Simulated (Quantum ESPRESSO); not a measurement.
# Effective band structure of ZnCd7S8 (Cd on 88 % of the Zn sites, one arrangement), part 2 of 2

Wanted: the spectral function A(k,E) of ZnCd7S8 (Cd on 88 % of the Zn sites, one arrangement) along the parent's path. Spin–orbit coupling is left out of the bands unless a step names it.

Quantum ESPRESSO 7.5; DFT, LDA, plane waves, ultrasoft GBRV pseudopotentials, scalar-relativistic.

So far, gap on the k-mesh (eV): step 2 (relaxing the atoms) 0.901.

The structure was built from a prototype and need not be the compound's stable phase.

## Step 5: Unfolding onto the small cell

The bands are solved at chosen points on the fixed potential, and their plane-wave coefficients give each state's weight in the small cell's zone.

Contents of bands.in:

```
&control
  calculation = 'bands'
  prefix = 'pes'
  outdir = './tmp'
  pseudo_dir = './pp'
  verbosity = 'high'
/
&system
  ibrav = 0
  nat = 16
  ntyp = 3
  ecutwfc = 40.0
  ecutrho = 200.0
  occupations = 'smearing'
  nbnd = 96
  smearing = 'fd'
  degauss = 0.00147
/
&electrons
  conv_thr = 9.6e-08
  mixing_beta = 0.5
  electron_maxstep = 120
  diago_full_acc = .true.
/
ATOMIC_SPECIES
Cd 112.4140 cd_lda_v1.uspp.F.UPF
Zn 65.3800 zn_lda_v1.uspp.F.UPF
S 32.0600 s_lda_v1.4.uspp.F.UPF
CELL_PARAMETERS angstrom
 0.000000000 5.777376820 5.777376820
 5.777376820 0.000000000 5.777376820
 5.777376820 5.777376820 0.000000000
ATOMIC_POSITIONS crystal
Cd 0.001235220 -0.001235220 0.001235220
Cd 0.001235220 -0.001235220 0.498764780
Zn 0.000000000 0.500000000 -0.000000000
Cd 0.001235220 0.501235220 0.498764780
Cd 0.498764780 -0.001235220 0.001235220
Cd 0.500000000 -0.000000000 0.500000000
Cd 0.498764780 0.501235220 0.001235220
Cd 0.498764780 0.501235220 0.498764780
S 0.118542140 0.144373580 0.118542140
S 0.125211490 0.124929500 0.624929500
S 0.118542140 0.618542140 0.118542140
S 0.118542140 0.618542140 0.644373580
S 0.624929500 0.124929500 0.125211490
S 0.624929500 0.124929500 0.624929500
S 0.644373580 0.618542140 0.118542140
S 0.624929500 0.625211490 0.624929500
K_POINTS crystal
34
 0.00000000 0.00000000 0.00000000 1
 -0.10000000 -0.10000000 -0.10000000 1
 -0.20000000 -0.20000000 -0.20000000 1
 -0.30000000 -0.30000000 -0.30000000 1
 -0.40000000 -0.40000000 -0.40000000 1
 0.50000000 0.50000000 0.50000000 1
 ! [... 26 more points ...]
 0.12500000 0.12500000 0.25000000 1
 0.06250000 0.06250000 0.12500000 1
```

The run is started by

```sh
$ OMP_NUM_THREADS=1 mpirun -n 8 pw.x -nk 8 -in bands.in > bands.out
```

It took 5.5 min on 8 MPI ranks of Arm Neoverse V1, shared host.

A(k,E), total over k along the path and E. Zero: valence-band maximum.

Ten even steps from '0' (0.02 eV⁻¹) to '9' (2.84 eV⁻¹), each cell a mean:
```
000022222320000000012332233322
000000000022000000232110000000
000000000002311112211121000000
000000000000244333233323100000
000000000001333333210001210000
332210000003101110000000021000
111232000020000000000000002100
000002300210000000000000000210
000000132200000000000000000132
000000023100000000000000000013
000113589510000000000000012469
335676565773000000000002345664
654211310235520000001232233320
000002100022465222233211322200
000012000002124676311123112000
000020000001210111333331120000
000300000000121000011112200000
002100000000013211211232000000
231000000000000222233210000000
210000000000000000000000000000
000000000000000000000000000000
222111111111122222233222111111
```
Columns: k along the path (Å⁻¹) from 0 to 3.57 (not evenly spaced); rows upwards: E (eV) from -6.22 to 5.95.

Peaks of A(k,E) at the labelled points: for each region the eleven nearest the zero at most, each over 6 % of that point's highest, and the highest may be left out; weight and spread sum the levels within three half widths or 0.3 eV, so near peaks share levels. Peaks of the spectral function:

```
point  weight on  E (eV)  A (1/eV)  weight near the peak  rms spread of levels (eV)
    L      total   -6.02     1.033                 0.625                      0.004
    L      total   -4.62     1.376                 1.003                      0.128
    L      total    -0.8     2.814                 1.966                       0.07
    L      total    2.74     1.535                 0.997                      0.096
    Γ      total   -6.02      0.68                 0.423                      0.004
    Γ      total       0     4.704                 2.904                          0
    Γ      total     0.9     1.797                 0.987                          0
    X      total   -6.02     1.129                 0.693                      0.003
    X      total   -4.08     1.303                 0.938                      0.106
    X      total   -1.98     3.014                 1.972                      0.043
    X      total     3.3     1.634                 0.992                        0.1
    X      total    4.04     1.368                  0.98                      0.117
    U      total   -6.02     1.262                   0.8                      0.038
    U      total   -4.16     1.356                 0.992                      0.163
    U      total    -2.7     1.625                 1.004                      0.111
    U      total   -1.62     1.565                 1.018                      0.131
    U      total    3.98     1.484                 0.952                      0.076
    U      total    5.28     1.432                 0.914                      0.082
    K      total   -6.02     1.262                   0.8                      0.038
    K      total   -4.16     1.356                 0.992                      0.163
    K      total    -2.7     1.625                 1.004                      0.111
    K      total   -1.62     1.565                 1.018                      0.131
    K      total    3.98     1.484                 0.952                      0.076
    K      total    5.28     1.432                 0.914                      0.082
```

Edge weights, by row:

```
state (among the solved points)  E (eV)  k1  k2  k3  weight
                    valence top       0   0   0   0   0.968
              conduction bottom   0.901   0   0   0   0.987
```

States with weight above 0.08 nearest the zero at L of the zone, within the window kept, -6.1 to 6.0 eV (levels that the program groups as degenerate share a row):

```
E (eV)  weight, total
 -6.03           0.37
 -6.02           0.25
 -4.86           0.21
 -4.61           0.75
 -0.88           0.72
 -0.78           0.75
 -0.70           0.50
  2.71           0.24
  2.76           0.72
```

States with weight above 0.08 nearest the zero at Γ of the zone, within the window kept, -6.1 to 6.0 eV (levels that the program groups as degenerate share a row):

```
E (eV)  weight, total
 -6.03           0.17
 -6.02           0.25
  0.00           2.90
  0.90           0.99
```

States with weight above 0.08 nearest the zero at X of the zone, within the window kept, -6.1 to 6.0 eV (levels that the program groups as degenerate share a row):

```
E (eV)  weight, total
 -6.03           0.45
 -6.02           0.25
 -4.29           0.27
 -4.06           0.67
 -2.04           0.97
 -1.95           1.00
  3.30           0.96
  4.02           0.66
  4.26           0.33
```

States with weight above 0.08 nearest the zero at U of the zone, within the window kept, -6.1 to 6.0 eV (levels that the program groups as degenerate share a row):

```
E (eV)  weight, total
 -6.02           0.14
 -6.01           0.27
 -4.49           0.12
 -4.16           0.75
 -3.83           0.12
 -2.71           0.96
 -1.65           0.44
 -1.60           0.49
  3.97           0.88
  5.28           0.85
```

## Step 6: Summary of results

```yaml
least_gap_of_the_main_run_on_its_meshes_and_path: 0.90 eV
valence_top_among_the_solved_points: 0.00 eV, weight 0.97 at (0.00, 0.00, 0.00) of the small cell's zone
conduction_bottom_among_the_solved_points: 0.90 eV, weight 0.99 at (0.00, 0.00, 0.00) of the small cell's zone
weight_of_the_stored_levels_near_the_edges_6_ev_each_way_at_most_held_by_levels_of_under_half_a_state: 20 %, in 7.4 levels a point
```

In words: In ZnCd7S8 (Cd on 88 % of the Zn sites, one arrangement), 62 % of the unfolded weight of the stored levels near the edges (6 eV each way at most) lies in levels of weight 0.8 or more, which follow one band of the small cell, and 20 % in levels under 0.5; close or degenerate levels can share a band's weight without a visible splitting, and the cell has a gap of 0.90 eV. At 21.2 eV the valence spectrum has its highest listed peak within 10.5 eV at 7.5 eV (Cd 4d). At 1486.7 eV the valence spectrum has its highest listed peak within 13 eV at 7.3 eV (Cd 4d). The shell named is the one with most of the intensity, cross sections included, not always the one with most states there. In the main run, from 1486.7 eV towards hard X-rays the S 3s share grows by 14 points, as its cross section falls more slowly with photon energy than those of the shells it gains on. Semilocal functionals put filled localised shells such as Cd 4d too near the top of the filled states. The spectra rest on a 4×4×4 mesh, so closely spaced maxima can be ripples of the mesh. Spin–orbit coupling is left out, which matters for the heavy atoms here. Semilocal Kohn–Sham gaps are too small. Point labels of the unfolded spectra are those of the small cell's ideal zone; band tables of other cells use their own zones, and a strained cell shifts the points a little. One cell of 16 atoms and one direction of each star were sampled; over many such cells the split levels would merge into broadened bands.

[Logs are printed without paths, hosts, clocks, repeated set-up lines and the standing remarks that a program may print on its own settings, such as how far it seeks lower states.]

[Hosts, paths, dates, database ids (printed as entryN), source tags and the programs' standing remarks are cut or masked in the printed files.]

[Maps of the electrostatic potential energy from the unnamed code leave out the sawtooth potential of an applied field or a dipole correction, so their vacuum need not be flat; work functions include it.]
